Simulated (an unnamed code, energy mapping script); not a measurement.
# Spin model of CoO in the zinc-blende structure from collinear orders

Wanted: the magnetic order of CoO in the zinc-blende structure, its couplings and an estimate of its ordering temperature, by LDA+U (6.12 eV).

Method: LDA with U = 6.12 eV on Co d, ortho-atomic projectors; plane waves, U on orthogonalised atomic orbitals unless named otherwise, collinear spin, no spin–orbit coupling, in the unnamed code.

## Step 1: Set-up

It takes space group F-43m (No. 216, cubic). Conventional cell: a = 4.570 Å, b = 4.570 Å, c = 4.570 Å, α = 90.00°, β = 90.00°, γ = 90.00°. Nearest to Co lie 4 O at 1.98 Å. O has 4 Co at 1.98 Å nearest. zincblende prototype, lattice guessed from radii. Farther neighbours and most contacts between anions are not listed.

This cell was built for the study (zincblende prototype, lattice guessed from radii), not taken from an experiment; the compound need not form in this structure.

The cell was relaxed beforehand in the unnamed code under PBEsol with U = 3.5 eV on Co d, ortho-atomic projectors, from parallel moments.

A Hubbard U penalises fractional filling of the shell. It raises the cost of virtual hops to the neighbours, so couplings that rest on such hops usually weaken.

## Step 2: A run to fix the orbital filling

A corrected shell can settle in several orbital fillings. One parallel run, with an occupation width a fifth wider than the orders use, therefore is to supply the occupation matrices. All orders start from them.

File input.yaml:

```yaml
crystal:
  lattice:
    - [0.0, 2.285144763, 2.285144763]
    - [2.285144763, 0.0, 2.285144763]
    - [2.285144763, 2.285144763, 0.0]
  atoms:
    - { symbol: Co, position: [0.0, 0.0, 0.0], spin: 3.0 }
    - { symbol: O, position: [0.25, 0.25, 0.25] }
magnetization:
  spin_polarized: true
kpoints:
  mp_grid: { grid: [10, 10, 10] }
hamiltonian:
  xc: lda
  hubbard:
    sites: [{ species: Co, l: d, u_eff: 6.12 }]
    projectors: ortho-atomic
scf:
  occupations: { method: fermi_dirac, width: 0.06 }
output:
  eigenvalues: true
```

Launch:

```bash
$ dft run input.yaml --threads 4 --pin off --max-ram 8192MiB --backend cpu --events-out ev --progress --plain --runs-dir out
```

Numbers of over 12 decimals in the logs are rounded to 6 here.

The program printed:

```text
Engine: dft, aarch64-unknown-linux-gnu
Pseudopotentials: kind: paw
Pseudopotential: Co, paw, valence charge 17, recommended cutoff 420 eV (normal), Co.paw
Pseudopotential: O, paw, valence charge 6, recommended cutoff 420 eV (normal), O.paw
Functional definition: SPW92
  exchange = slater_x
  correlation = pw_c
Crystal: 2 atoms, lattice volume = 23.866 Å³
Basis set: ecut = 420 eV, 459 PW (Γ)
Bands: 17, of which v1, the nominal top of the filled ones, is band 12 counted from 1 (11 counted from 0)
Symmetry: 24 space group operations
Space group: F-43m (ITA 216), of the structure as read, at distance tolerance 2.9e-5 Å
Magnetic group: BNS 216.74 (UNI 1576), of the structure as read, at distance tolerance 2.9e-5 Å
k-points: 47 of 1000 (time reversal used)
Non-local potential: Co, projectors of the file, l = 0: 3, l = 1: 2, l = 2: 3, l = 3: 1
Non-local potential: O, projectors of the file, l = 0: 2, l = 1: 2, l = 2: 1
PAW form: soft (Blöchl's): semilocal exchange-correlation on the pseudo side does not see the compensation charge
PAW frozen core: Co, regenerated for the run's functional, and the local potential with it (the file was generated under x = pbe(κ = 0.804, μ = 0.219515), c = pbe(β = 0.066725))
PAW frozen core: O, regenerated for the run's functional, and the local potential with it (the file was generated under x = pbe(κ = 0.804, μ = 0.219515), c = pbe(β = 0.066725))
PAW one-centre angular grid: Co, 590 points (default); XC on 64 Gauss nodes
PAW one-centre angular grid: O, 110 points (default); XC on 64 Gauss nodes
Initial density: superposition of atomic densities (chi_scale 0.1, normalization cell, long waves kept (reshape's long-wave potential 0.00 eV rms))
Starting moments: Σ|m| = 3 μB on 1 of 2 sites
Initial wavefunctions: pseudopotential atomic-orbital guess
Functional: x = slater, c = lda
SCF iter   1: F=—  HF=-5614.182459 eV  |F-HF|=—  |Δ(HF+E_count)|=         —  Δρ=2.49e-1 (↑7.13e-2 ↓2.49e-1)  dr2=1.91e1  dr2_m=1.95e0  M=2.180 μB ∫|m|=2.180 μB  β_m=0.30  ethr=3.10e-3  ⟨swp⟩=5.7  Hψ=7222  notcnv=0
preconditioner: auto → none  [metal: Δε(μ)=0.015 eV  Ē_g=14.295 eV  σ=0.060 eV  W_gap=0.06  n_scr=8 (ndim 8)  ℏωp=29.4 eV  f_vac=0.000  D(μ)=2.07/eV (n_scr^D=26)  sad-step TF]
SCF iter   2: F=—  HF=-5612.851331 eV  |F-HF|=—  |Δ(HF+E_count)|=    1.33e0  Δρ=6.67e-2 (↑4.34e-2 ↓6.67e-2)  dr2=7.52e-1  dr2_m=3.07e-1  M=3.000 μB ∫|m|=3.000 μB  β_m=1.00  ethr=3.10e-3  ⟨swp⟩=3.0  Hψ=4341  notcnv=0  defer=44
SCF iter   3: F=—  HF=-5613.081389 eV  |F-HF|=—  |Δ(HF+E_count)|=   2.30e-1  Δρ=3.35e-2 (↑2.55e-2 ↓3.35e-2)  dr2=2.44e-1  dr2_m=1.78e-2  M=3.000 μB ∫|m|=3.001 μB  β_m=0.30  ethr=3.10e-3  ⟨swp⟩=3.1  Hψ=3503  notcnv=0  defer=32
[...]
SCF iter  12: F=—  HF=-5614.716471 eV  |F-HF|=—  |Δ(HF+E_count)|=   2.97e-5  Δρ=3.05e-4 (↑3.05e-4 ↓2.90e-4)  dr2=4.31e-5  dr2_m=1.06e-6  M=3.000 μB ∫|m|=3.003 μB  β_m=0.61  ethr=1.17e-7  ⟨swp⟩=2.0  Hψ=2575  notcnv=0  defer=104
SCF iter  13: F=—  HF=-5614.716455 eV  |F-HF|=—  |Δ(HF+E_count)|=   1.60e-5  Δρ=4.86e-5 (↑4.86e-5 ↓3.82e-5)  dr2=7.66e-8  dr2_m=3.98e-7  M=3.000 μB ∫|m|=3.003 μB  β_m=0.80  ethr=4.35e-10  ⟨swp⟩=4.8  Hψ=7907  notcnv=0
SCF iter  14: F=-5614.716455 eV  HF=-5614.716455 eV  |F-HF|=9.70e-9  |Δ(HF+E_count)|=   2.49e-7  Δρ=7.66e-6 (↑7.66e-6 ↓6.47e-6)  dr2=1.17e-8  dr2_m=6.30e-9  M=3.000 μB ∫|m|=3.003 μB  ethr=3.33e-10  ⟨swp⟩=3.0  Hψ=4092  notcnv=0
SCF 1 converged in 14 iterations: F = -5614.716455 eV  dr2 = 1.17e-8
[...]
Symmetry: 4 space group operations
k-points: 144 of 1000 (time reversal used)
[...]
Starting moments: Σ|m| = 3 μB on 1 of 2 sites; this step starts from the density that it was given
[...]
an SCF along what the orbitals of the run's state read of its open shells (or to have them read: on a GPU, or by another smearing), with 20 of the crystal's symmetry operations given up (144 k-points in place of 47), reached no lower state that the run goes on to. This is no proof of a minimum
SCF converged after 14 iterations
Magnetization: 3.0000 μB (13.0000 up, 10.0000 down)
Absolute magnetization: 3.0010 μB (∫|ρ↑−ρ↓|, with the PAW one-centre terms)
Spin contamination: 0.0040 ħ² per cell (⟨S²⟩ above its minimum at these occupations)
Per-site moments (μB) at R_I (Å): [(2.500225, 0.816335), (0.164962, 0.816335)]
Free energy (F): -5614.716455 eV
Harris-Foulkes:  -5614.716455 eV  (|F-HF|=9.70e-9)
Internal energy: -5614.716442 eV  (E = F + TS)
E sigma→0 (E₀):  -5614.716449 eV
Entropy (-TS):   -0.000013 eV (-0.006 meV/atom)
Fermi energy:    9.729913 eV
--- Per-component energies (eV) ---
  E_band       = -407.769220
  E_kinetic    = 616.149969
  E_local      = -3935.047983  (includes V_loc(G=0)·N_el)
  E_nonlocal   = 519.144212
  E_hartree    = 1615.438168
  E_xc         = -225.274676
  E_vxc        = -291.529202  (∫ρ·V_xc dr)
  E_hubbard    = 0.971324  (on-site DFT+U / exact-exchange correction)
  E_vhub       = -20.335363  (the Hubbard potential's part of the band-sum identity)
  E_paw        = -1601.492036  (= ΣΔE_a)
  E_vpaw       = -527.036751  (= ΣTr[D̂ρ^β])
  E_aug_tail   = 0.002695  (compensation charges beyond the density's cutoff)
  E_ewald      = -2605.123287
  E_core_change = 0.515172  (= ΣΔE_core)
  E_smearing   = -0.000013  (= −TS)
  E_closure    = -0.000000  (closes the sum)
  Σ components = -5614.716455   (vs F -5614.716455, Δ=0.00e0)
--- Band table (eV; the first three rows and the last of 94) ---
  k-point 0 ↑: bands = [... 8 lower, 4.5062, 4.5062, 9.3372, 9.3372, 9.3372, 9.9808, 23.4396, 23.4396, ... 1 higher]
  k-point 1 ↑: bands = [... 8 lower, 4.4874, 4.4874, 8.6686, 9.2626, 9.2626, 10.7060, 22.4976, 23.5191, ... 1 higher]
  k-point 2 ↑: bands = [... 8 lower, 4.4524, 4.4524, 7.6450, 9.0606, 9.0606, 11.8612, 20.6991, 23.5747, ... 1 higher]
  k-point 46 ↓: bands = [... 8 lower, 7.1542, 8.0350, 11.1065, 12.8244, 12.8585, 17.6658, 20.2532, 20.5108, ... 1 higher]
Occupation matrices written to <dir>
```

Wall time 6.5 s (4 threads of Arm Neoverse V2, shared host); peak memory 0.61 GiB; 24 s of CPU time.

Reading the cycles: dr2 is the Hartree energy of the density residual (eV), the measure of convergence; HF is the Harris–Foulkes estimate of the energy, which meets the free energy F at convergence.

Read from the output:

| Item | Value |
| --- | --- |
| final state | ferromagnetic |
| electrons in the corrected shells | 7.280 e |
| largest moment | 2.5 μB |

## Step 3: Order 1: parallel, cell A of 4 atoms

Each cell gets its own parallel run on the same mesh, so that most of the mesh error cancels in the differences.

File input.yaml:

```yaml
crystal:
  lattice:
    - [0.0, -2.285144763, -2.285144763]
    - [-2.285144763, 0.0, -2.285144763]
    - [2.285144763, 2.285144763, -4.570289526]
  atoms:
    - { symbol: Co, position: [0.5, 0.5, 0.5], spin: 3.0 }
    - { symbol: Co, position: [0.0, 0.0, 0.0], spin: 3.0 }
    - { symbol: O, position: [0.125, 0.125, 0.625] }
    - { symbol: O, position: [0.625, 0.625, 0.125] }
magnetization:
  spin_polarized: true
kpoints:
  mp_grid: { grid: [10, 10, 10] }
hamiltonian:
  xc: lda
  hubbard:
    sites:
      - { species: Co, l: d, u_eff: 6.12 }
      - { site: 0, l: d, u_eff: 6.12, starting_ns: [{ spin: up, occupation_matrix: co1_major }, { spin: down, occupation_matrix: co1_minor }] }
      - { site: 1, l: d, u_eff: 6.12, starting_ns: [{ spin: up, occupation_matrix: co1_major }, { spin: down, occupation_matrix: co1_minor }] }
    projectors: ortho-atomic
    occupation_matrices:
      co1_major:
        matrix:
          - [0.999, 0.0, 0.0, 0.0, 0.0]
          - [0.0, 0.995, 0.0, 0.0, 0.0]
          - [0.0, 0.0, 0.995, 0.0, 0.0]
          - [0.0, 0.0, 0.0, 0.999, 0.0]
          - [0.0, 0.0, 0.0, 0.0, 0.995]
      co1_minor:
        matrix:
          - [0.992, 0.0, 0.0, 0.0, 0.0]
          - [0.0, 0.105, 0.0, 0.0, 0.0]
          - [0.0, 0.0, 0.105, 0.0, 0.0]
          - [0.0, 0.0, 0.0, 0.992, 0.0]
          - [0.0, 0.0, 0.0, 0.0, 0.105]
scf:
  occupations: { method: fermi_dirac, width: 0.05 }
output:
  eigenvalues: true
```

The program printed:

```text
[...]
Crystal: 4 atoms, lattice volume = 47.731 Å³
Basis set: ecut = 420 eV, 923 PW (Γ)
Bands: 32, of which v1, the nominal top of the filled ones, is band 23 counted from 1 (22 counted from 0)
Symmetry: 12 space group operations
[...]
k-points: 116 of 1000 (time reversal used)
[...]
Starting moments: Σ|m| = 6 μB on 2 of 4 sites
[...]
SCF iter   1: F=—  HF=-11231.072494 eV  |F-HF|=—  |Δ(HF+E_count)|=         —  Δρ=1.27e-1 (↑6.66e-2 ↓1.27e-1)  dr2=1.08e1  dr2_m=9.06e-1  M=5.940 μB ∫|m|=5.943 μB  β_m=0.30  ethr=3.10e-3  ⟨swp⟩=5.7  Hψ=27937  notcnv=0  defer=1
[...]
spin=Collinear: Kerker preconditioning applied to the charge; magnetization (m = ρ↑ − ρ↓) channel mixes plain (no charge-response kernel on spin).
SCF iter   2: F=—  HF=-11229.464789 eV  |F-HF|=—  |Δ(HF+E_count)|=    1.61e0  Δρ=6.12e-2 (↑2.80e-2 ↓6.12e-2)  dr2=1.49e0  dr2_m=4.10e-1  M=6.000 μB ∫|m|=6.006 μB  β_m=1.00  ethr=3.10e-3  ⟨swp⟩=3.2  Hψ=17139  notcnv=0  defer=581
[...]
SCF iter  12: F=-11229.432941 eV  HF=-11229.432941 eV  |F-HF|=1.05e-8  |Δ(HF+E_count)|=   1.13e-6  Δρ=1.34e-5 (↑1.13e-5 ↓1.34e-5)  dr2=1.31e-8  dr2_m=6.49e-8  M=6.000 μB ∫|m|=6.007 μB  ethr=2.17e-10  ⟨swp⟩=7.3  Hψ=29233  notcnv=0
SCF 1 converged in 12 iterations: F = -11229.432941 eV  dr2 = 1.31e-8
[...]
SCF converged after 12 iterations
Magnetization: 6.0000 μB (26.0000 up, 20.0000 down)
Absolute magnetization: 6.0028 μB (∫|ρ↑−ρ↓|, with the PAW one-centre terms)
[...]
Per-site moments (μB) at R_I (Å): [(2.500214, 0.816335), (2.500214, 0.816335), (0.164951, 0.816335), (0.164951, 0.816335)]
Free energy (F): -11229.432941 eV
[...]
Internal energy: -11229.432935 eV  (E = F + TS)
E sigma→0 (E₀):  -11229.432938 eV
Entropy (-TS):   -0.000005 eV (-0.001 meV/atom)
Fermi energy:    9.726468 eV
[...]
--- Specified on-site occupations, and those of the state reported ---
  electrons in the specified blocks: 14.5640 specified, 14.5608 found
  site 0 (l=d) ↑: largest change of an orbital's occupation 0.0004; electrons 4.9830 specified, 4.9815 found; spectral distance 0.0007
[...]
site 0 (l=d) ↓: largest change of an orbital's occupation 0.0003; electrons 2.2990 specified, 2.2990 found; spectral distance 0.0006
[...]
--- Band table (eV; the first three rows and the last of 232) ---
  k-point 0 ↑: bands = [... 19 lower, 4.5062, 4.5785, 8.4515, 8.4515, 9.3371, 9.3371, 9.3371, 9.9808, ... 5 higher]
  k-point 1 ↑: bands = [... 19 lower, 4.5011, 4.7891, 8.4771, 8.4771, 9.0948, 9.3178, 9.3178, 10.2367, ... 5 higher]
  k-point 2 ↑: bands = [... 19 lower, 4.4874, 5.2665, 8.5503, 8.5503, 8.6685, 9.2624, 9.2624, 10.7059, ... 5 higher]
  k-point 115 ↓: bands = [... 19 lower, 7.8369, 11.4603, 11.4603, 12.9135, 12.9135, 13.0412, 13.0412, 17.4550, ... 5 higher]
Occupation matrices written to <dir>
```

Wall time 9.2 s (4 threads); peak memory 0.53 GiB; 35 s of CPU time.

Spin moment in the sphere by atom:

```
atom  spin moment in the sphere (μB)
 Co1                            2.50
 Co2                            2.50
  O3                            0.16
  O4                            0.16
```

The run ends ferromagnetic.

## Step 4: Compensated +− start in cell A (4 atoms)

This order reverses 6 of the 12 neighbours at 3.23 Å, 6 of the 6 neighbours at 4.57 Å and 12 of the 24 neighbours at 5.60 Å, counted for an average magnetic atom.

Edit input.yaml of step 3 so:

```diff
@@ -7,3 +7,3 @@
     - { symbol: Co, position: [0.5, 0.5, 0.5], spin: 3.0 }
-    - { symbol: Co, position: [0.0, 0.0, 0.0], spin: 3.0 }
+    - { symbol: Co, position: [0.0, 0.0, 0.0], spin: -3.0 }
     - { symbol: O, position: [0.125, 0.125, 0.625] }
@@ -20,3 +20,3 @@
       - { site: 0, l: d, u_eff: 6.12, starting_ns: [{ spin: up, occupation_matrix: co1_major }, { spin: down, occupation_matrix: co1_minor }] }
-      - { site: 1, l: d, u_eff: 6.12, starting_ns: [{ spin: up, occupation_matrix: co1_major }, { spin: down, occupation_matrix: co1_minor }] }
+      - { site: 1, l: d, u_eff: 6.12, starting_ns: [{ spin: up, occupation_matrix: co1_minor }, { spin: down, occupation_matrix: co1_major }] }
     projectors: ortho-atomic
```

The program printed:

```text
[...]
Crystal: 4 atoms, lattice volume = 47.731 Å³
Basis set: ecut = 420 eV, 923 PW (Γ)
Bands: 32, of which v1, the nominal top of the filled ones, is band 23 counted from 1 (22 counted from 0)
Symmetry: 6 space group operations
[...]
k-points: 116 of 1000 (time reversal used)
[...]
Starting moments: Σ|m| = 6 μB on 2 of 4 sites
Starting magnetic order: antiferromagnet; a translation exchanges its spin sublattices: spin-degenerate at every k-point
[...]
SCF iter   1: F=—  HF=-11231.369558 eV  |F-HF|=—  |Δ(HF+E_count)|=         —  Δρ=1.05e-1 (↑1.05e-1 ↓1.05e-1)  dr2=1.24e1  dr2_m=8.50e-1  M=0.000 μB ∫|m|=5.257 μB  β_m=0.30  ethr=3.10e-3  ⟨swp⟩=5.5  Hψ=14234  notcnv=0
[...]
SCF iter  16: F=-11229.560616 eV  HF=-11229.560616 eV  |F-HF|=6.29e-9  |Δ(HF+E_count)|=   1.55e-6  Δρ=5.57e-6 (↑5.57e-6 ↓5.57e-6)  dr2=1.56e-8  dr2_m=5.14e-9  M=0.000 μB ∫|m|=5.673 μB  ethr=2.17e-10  ⟨swp⟩=6.9  Hψ=15193  notcnv=0
SCF 1 converged in 16 iterations: F = -11229.560616 eV  dr2 = 1.56e-8
[...]
SCF converged after 16 iterations
Magnetization: 0.0000 μB (23.0000 up, 23.0000 down)
Absolute magnetization: 5.6686 μB (∫|ρ↑−ρ↓|, with the PAW one-centre terms)
[...]
Per-site moments (μB) at R_I (Å): [(2.461644, 0.816335), (-2.461644, 0.816335), (0.079336, 0.816335), (-0.079336, 0.816335)]
Free energy (F): -11229.560616 eV
[...]
Internal energy: -11229.560616 eV  (E = F + TS)
E sigma→0 (E₀):  -11229.560616 eV
Entropy (-TS):   -0.000000 eV (-0.000 meV/atom)
Fermi energy:    9.714577 eV
[...]
--- Specified on-site occupations, and those of the state reported ---
  electrons in the specified blocks: 14.5640 specified, 14.5944 found
[...]
--- Band table (eV; the first three rows and the last of 232) ---
  k-point 0 ↑: bands = [... 19 lower, 7.0077, 7.8135, 8.9063, 8.9063, 10.2618, 13.1680, 13.7116, 13.7116, ... 5 higher]
  k-point 1 ↑: bands = [... 19 lower, 6.9876, 7.7385, 8.9207, 8.9207, 10.4105, 13.1466, 13.7104, 13.7104, ... 5 higher]
  k-point 2 ↑: bands = [... 19 lower, 6.9362, 7.5695, 8.9581, 8.9581, 10.8008, 13.0896, 13.7075, 13.7075, ... 5 higher]
  k-point 115 ↓: bands = [... 19 lower, 6.9318, 7.1545, 7.6256, 8.1015, 11.7413, 12.5534, 12.8931, 16.6506, ... 5 higher]
Occupation matrices written to <dir>
```

It took 6.4 s on 4 threads; peak memory 0.5 GiB.

Spin moment in the sphere by atom:

```
atom  spin moment in the sphere (μB)
 Co1                            2.46
 Co2                           -2.46
  O3                            0.08
  O4                           -0.08
```

The run ends antiferromagnetic, 63.84 meV a magnetic atom below the parallel order of its cell.

## Step 5: Run 3 (parallel; cell B, 4 atoms)

The parallel order again, as the reference for this cell.

This run holds the same structure in another cell (c 5.597 → 4.570 Å, α 73.2 → 90.0°, β 73.2 → 90.0°, γ 60.0 → 90.0°).

File input.yaml:

```yaml
crystal:
  lattice:
    - [0.0, -2.285144763, -2.285144763]
    - [0.0, 2.285144763, -2.285144763]
    - [4.570289526, 0.0, 0.0]
  atoms:
    - { symbol: Co, position: [0.5, 0.5, 0.5], spin: 3.0 }
    - { symbol: Co, position: [0.0, 0.0, 0.0], spin: 3.0 }
    - { symbol: O, position: [0.0, 0.5, 0.75] }
    - { symbol: O, position: [0.5, 0.0, 0.25] }
magnetization:
  spin_polarized: true
kpoints:
  mp_grid: { grid: [9, 9, 6] }
hamiltonian:
  xc: lda
  hubbard:
    sites:
      - { species: Co, l: d, u_eff: 6.12 }
      - { site: 0, l: d, u_eff: 6.12, starting_ns: [{ spin: up, occupation_matrix: co1_major }, { spin: down, occupation_matrix: co1_minor }] }
      - { site: 1, l: d, u_eff: 6.12, starting_ns: [{ spin: up, occupation_matrix: co1_major }, { spin: down, occupation_matrix: co1_minor }] }
    projectors: ortho-atomic
    occupation_matrices:
      co1_major:
        matrix:
          - [0.999, 0.0, 0.0, 0.0, 0.0]
          - [0.0, 0.995, 0.0, 0.0, 0.0]
          - [0.0, 0.0, 0.995, 0.0, 0.0]
          - [0.0, 0.0, 0.0, 0.999, 0.0]
          - [0.0, 0.0, 0.0, 0.0, 0.995]
      co1_minor:
        matrix:
          - [0.992, 0.0, 0.0, 0.0, 0.0]
          - [0.0, 0.105, 0.0, 0.0, 0.0]
          - [0.0, 0.0, 0.105, 0.0, 0.0]
          - [0.0, 0.0, 0.0, 0.992, 0.0]
          - [0.0, 0.0, 0.0, 0.0, 0.105]
scf:
  occupations: { method: fermi_dirac, width: 0.05 }
output:
  eigenvalues: true
```

The program printed:

```text
[...]
Crystal: 4 atoms, lattice volume = 47.731 Å³
Basis set: ecut = 420 eV, 927 PW (Γ)
Bands: 32, of which v1, the nominal top of the filled ones, is band 23 counted from 1 (22 counted from 0)
Symmetry: 16 space group operations
[...]
k-points: 60 of 486 (time reversal used)
[...]
Starting moments: Σ|m| = 6 μB on 2 of 4 sites
[...]
k-point 0 ↑: bands = [... 19 lower, 4.7980, 6.5171, 6.7877, 6.7877, 9.3372, 9.3372, 9.3372, 9.9808, ... 5 higher]
  k-point 1 ↑: bands = [... 19 lower, 4.7782, 6.7180, 7.0146, 7.0146, 8.8254, 9.1967, 9.1967, 10.6834, ... 5 higher]
  k-point 2 ↑: bands = [... 19 lower, 4.7242, 7.1836, 7.5646, 7.5646, 8.2404, 8.8012, 8.8012, 11.7672, ... 5 higher]
  k-point 59 ↓: bands = [... 19 lower, 8.0187, 11.1908, 11.1908, 12.8410, 12.8410, 12.8878, 12.8878, 17.8747, ... 5 higher]
Occupation matrices written to <dir>
[key lines of the parts left out:]
SCF converged after 12 iterations
Magnetization: 6.0000 μB (26.0000 up, 20.0000 down)
Free energy (F): -11229.433092 eV
Fermi energy:    9.710817 eV
```

The job ended after 6.4 s (4 threads; peak memory 0.46 GiB; 23 s of CPU time).

The run ends ferromagnetic. For each magnetic atom its energy differs from the parallel run of the first cell by -0.08 meV, an error that one common reference would have brought in.

(Continued in part 2 of 2.)

[Logs and program files are shortened in this print: banners, set-up blocks, solver, clock and traceback lines can be left out without a mark of their own.]

[Logs are printed without paths, hosts, clocks, repeated set-up lines and the standing remarks that a program may print on its own settings, such as how far it seeks lower states.]

[Hosts, paths, dates, database ids (printed as entryN), source tags and the programs' standing remarks are cut or masked in the printed files.]

[Where a cell is said to come from a database of computed structures, the database is the Materials Project.]
